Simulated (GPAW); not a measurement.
# Cutoff, mesh and smearing for a 2-layer slab of Cu(110), part 2 of 2

Wanted: a convergence study on the slab a 2-layer slab of Cu(110).

GPAW 26.7.0; GPAW, PAW setups; slab in vacuum.

So far. Step 6 (Cutoff 700: ecut = 700): The upper face's work function is 4.327 eV, against 4.333 eV in the first plane-wave PBE run at this geometry. Step 9 (K mesh 14×18: kpts = [14, 18]): The upper face's work function is 4.328 eV, against 4.333 eV in the first plane-wave PBE run at this geometry.

## (10) Scheme Methfessel-Paxton of order 0 (Gaussian), smearing 0.2

Smearing changes the occupations near the Fermi level, and with them the level itself. Smearing helps the SCF of a metal converge, but it blurs occupations at band edges near the Fermi level.

Contents of run.py:

```python
import json
import numpy as np
from ase import Atoms
from gpaw import GPAW, PW

slab = Atoms(
    ['Cu', 'Cu'],
    positions=[
        [1.80500, 1.27633, 7.00000],
        [0.00000, 0.00000, 7.90695]],
    cell=[[3.61, 0.0, 0.0], [0.0, 2.55266, 0.0], [0.0, 0.0, 15.27633]],
    pbc=[True, True, False])

slab.calc = GPAW(mode=PW(400), xc='PBE', kpts={'size': (9, 12, 1), 'gamma': True},
                 occupations={'name': 'methfessel-paxton', 'width': 0.2}, nbands='140%',
                 convergence={'density': 1e-05}, maxiter=200,
                 poissonsolver={'dipolelayer': 'xy'},
                 symmetry={'tolerance': 1e-3}, txt='slab.txt')
result = {}
energy = slab.get_potential_energy()
fermi = slab.calc.get_fermi_level()
v = slab.calc.get_electrostatic_potential().mean((0, 1)) - fermi
n = slab.calc.get_pseudo_density().mean((0, 1))
L = slab.cell[2, 2]
z = np.arange(len(v)) * L / len(v)
low, high = slab.positions[:, 2].min(), slab.positions[:, 2].max()
below, above = np.interp([low - 4.8, high + 4.8], z, v)
slopes = [np.interp(x, z, np.gradient(v, z)) for x in (low - 4.8, high + 4.8)]
eps = np.array([[slab.calc.get_eigenvalues(k, s) for k in range(len(slab.calc.get_ibz_k_points()))]
                for s in range(slab.calc.get_number_of_spins())]) - fermi
top, bottom = eps[eps < 0].max(), eps[eps > 0].min()
dipole = slab.get_dipole_moment()[2]
print(f'energy {energy:.4f} eV, Fermi level {fermi:.4f} eV, dipole {dipole:.5f} e A')
print(f'potential 4.8 A off the faces, from the Fermi level: lower {below:.4f} eV, upper {above:.4f} eV')
print(f'slope of the potential there: lower {slopes[0]:.5f}, upper {slopes[1]:.5f} eV/A')
print(f'nearest levels on the mesh: {top:.4f} and {bottom:.4f} eV')
print('magnetic moment', round(slab.get_magnetic_moment(), 3))
result.update(energy=energy, fermi=fermi, dipole=dipole, below=below, above=above, slopes=slopes, edges=[top, bottom],
              z=z.tolist(), v=v.tolist(), n=n.tolist(), positions=slab.positions.tolist(),
              forces=slab.get_forces(apply_constraint=False).tolist(), moments=slab.get_magnetic_moments().tolist())
json.dump(result, open('result.json', 'w'))
```

Launch:

```
$ OMP_NUM_THREADS=1 OPENBLAS_NUM_THREADS=1 python run.py
```

The log of the run:

```text
energy -5.4647 eV, Fermi level -2.2263 eV, dipole -0.00001 e A
potential 4.8 A off the faces, from the Fermi level: lower 4.3338 eV, upper 4.3339 eV
slope of the potential there: lower -0.00057, upper 0.00061 eV/A
nearest levels on the mesh: -0.0897 and 0.0112 eV
magnetic moment 0.0
```

Wall time 27 s (1 thread of Intel Xeon Platinum 8488C (Sapphire Rapids), shared host); peak memory 0.18 GiB.

This step gave:

```
dipole along the normal                    : -1.25e-5 e·Å
levels nearest the Fermi level on the mesh : -0.08969, 0.01123 eV from the Fermi level
upper work function                        : 4.334 eV
lower work function                        : 4.334 eV
```

The upper face's work function is 4.334 eV, against 4.333 eV in the first plane-wave PBE run at this geometry.

## (11) Cost and result by level

Times are for 1 thread of Intel Xeon Platinum 8488C (Sapphire Rapids), shared host. The series side by side:

```csv
no.,run,upper work function (eV),time,memory (GiB)
1,pw,4.333,26 s,0.18
2,cutoff 700,4.327,48 s,0.27
3,k mesh 14×18,4.328,62 s,0.23
4,"scheme Methfessel-Paxton of order 0 (Gaussian), smearing 0.2",4.334,27 s,0.18
```

## (12) Without the dipole layer

The dipole layer is taken out and the cell repeats along the normal.

Changes to run.py since step 10:

```diff
@@ -11,8 +11,7 @@
     cell=[[3.61, 0.0, 0.0], [0.0, 2.55266, 0.0], [0.0, 0.0, 15.27633]],
-    pbc=[True, True, False])
+    pbc=[True, True, True])
 
 slab.calc = GPAW(mode=PW(400), xc='PBE', kpts={'size': (9, 12, 1), 'gamma': True},
-                 occupations={'name': 'methfessel-paxton', 'width': 0.2}, nbands='140%',
+                 occupations={'name': 'fermi-dirac', 'width': 0.1}, nbands='140%',
                  convergence={'density': 1e-05}, maxiter=200,
-                 poissonsolver={'dipolelayer': 'xy'},
                  symmetry={'tolerance': 1e-3}, txt='slab.txt')
```

The log of the run:

```text
energy -5.4647 eV, Fermi level -2.2257 eV, dipole -0.00001 e A
potential 4.8 A off the faces, from the Fermi level: lower 4.3332 eV, upper 4.3332 eV
slope of the potential there: lower -0.00058, upper 0.00061 eV/A
nearest levels on the mesh: -0.0907 and 0.0106 eV
magnetic moment 0.0
```

Elapsed: 25 s, on 1 thread; peak memory 0.18 GiB.

The run finished with changed settings (dipole = false and pbc_z = true); it serves as a test.

Side by side:

```csv
quantity,this run,sound run,difference
upper work function (eV),4.3332,4.3332,-3.2e-5
lower work function (eV),4.3332,4.3332,6.9e-6
```

## (13) Side by side

Results and costs are gathered.

This step: comparison of work functions, dipole and cost (GPAW 26.7.0).

Ladder, by row:

```csv
step,code,"work function, upper (eV)","work function, lower (eV)",dipole (e Å),wall time (s),peak memory (GiB),threads
pw,GPAW,4.333,4.333,-1.25e-5,25.65,0.18,1
ecut200,GPAW,4.361,4.351,-0.001188,11.44,0.14,1
ecut300,GPAW,4.352,4.345,5.10e-5,16.04,0.16,1
ecut700,GPAW,4.327,4.327,-4.32e-6,48.47,0.27,1
k3,GPAW,3.993,3.993,-1.41e-5,8.36,0.15,1
k5,GPAW,4.278,4.278,-1.02e-5,10.47,0.15,1
k14,GPAW,4.328,4.328,-1.24e-5,62.38,0.23,1
smear,GPAW,4.334,4.334,-1.25e-5,27.08,0.18,1
nodip,GPAW,4.333,4.333,-1.37e-5,25.13,0.18,1
```

## (14) A changed run

One more run, with changed settings.

This step: GPAW, PAW setups; slab in vacuum (GPAW 26.7.0).

Changes to run.py since step 12:

```diff
@@ -11,7 +11,8 @@
     cell=[[3.61, 0.0, 0.0], [0.0, 2.55266, 0.0], [0.0, 0.0, 15.27633]],
-    pbc=[True, True, True])
+    pbc=[True, True, False])
 
-slab.calc = GPAW(mode=PW(400), xc='PBE', kpts={'size': (9, 12, 1), 'gamma': True},
+slab.calc = GPAW(mode=PW(400), xc='pbe96', kpts={'size': (9, 12, 1), 'gamma': True},
                  occupations={'name': 'fermi-dirac', 'width': 0.1}, nbands='140%',
-                 convergence={'density': 1e-05}, maxiter=200,
+                 convergence={'density': 1e-05}, maxiter=50,
+                 poissonsolver={'dipolelayer': 'xy'},
                  symmetry={'tolerance': 1e-3}, txt='slab.txt')
```

The log of the run:

```text
NameError: Unknown functional: pbe96.
```

The job ended after 0.99 s (1 thread; peak memory 0.1 GiB).

The program refused the input before any cycle.

The program's message: “NameError: Unknown functional: pbe96.”

The change that led to it: xc = "pbe96".

## (15) Outcome

| Quantity | Value |
| --- | --- |
| work function, both faces | 4.33 eV |
| dipole along the normal | -1.3e-5 e Å, near the numerical noise |

**Reading.** With plane waves and PBE the work function is 4.33 eV on the upper face and 4.33 eV on the lower. The other smearing (Gaussian of 0.2 eV in place of Fermi-Dirac of 0.1) moves the two faces by 6.6e-4 and 6.6e-4 eV on the same mesh; a mesh is converged only for its smearing. Over the sound runs of the table the upper face's work function spans 4.327 (ecut700) to 4.334 eV (smear). The slab is only 0.91 Å thick between its outer nuclei, so the values belong to this film more than to the surface of the bulk metal. The in-plane lattice was kept as typed, which isn't the functional's own and leaves some strain; spin-orbit coupling and temperature are left out.

[Logs are printed without paths, hosts, clocks, repeated set-up lines and the standing remarks that a program may print on its own settings, such as how far it seeks lower states.]

[Hosts, paths, dates, database ids (printed as entryN), source tags and the programs' standing remarks are cut or masked in the printed files.]
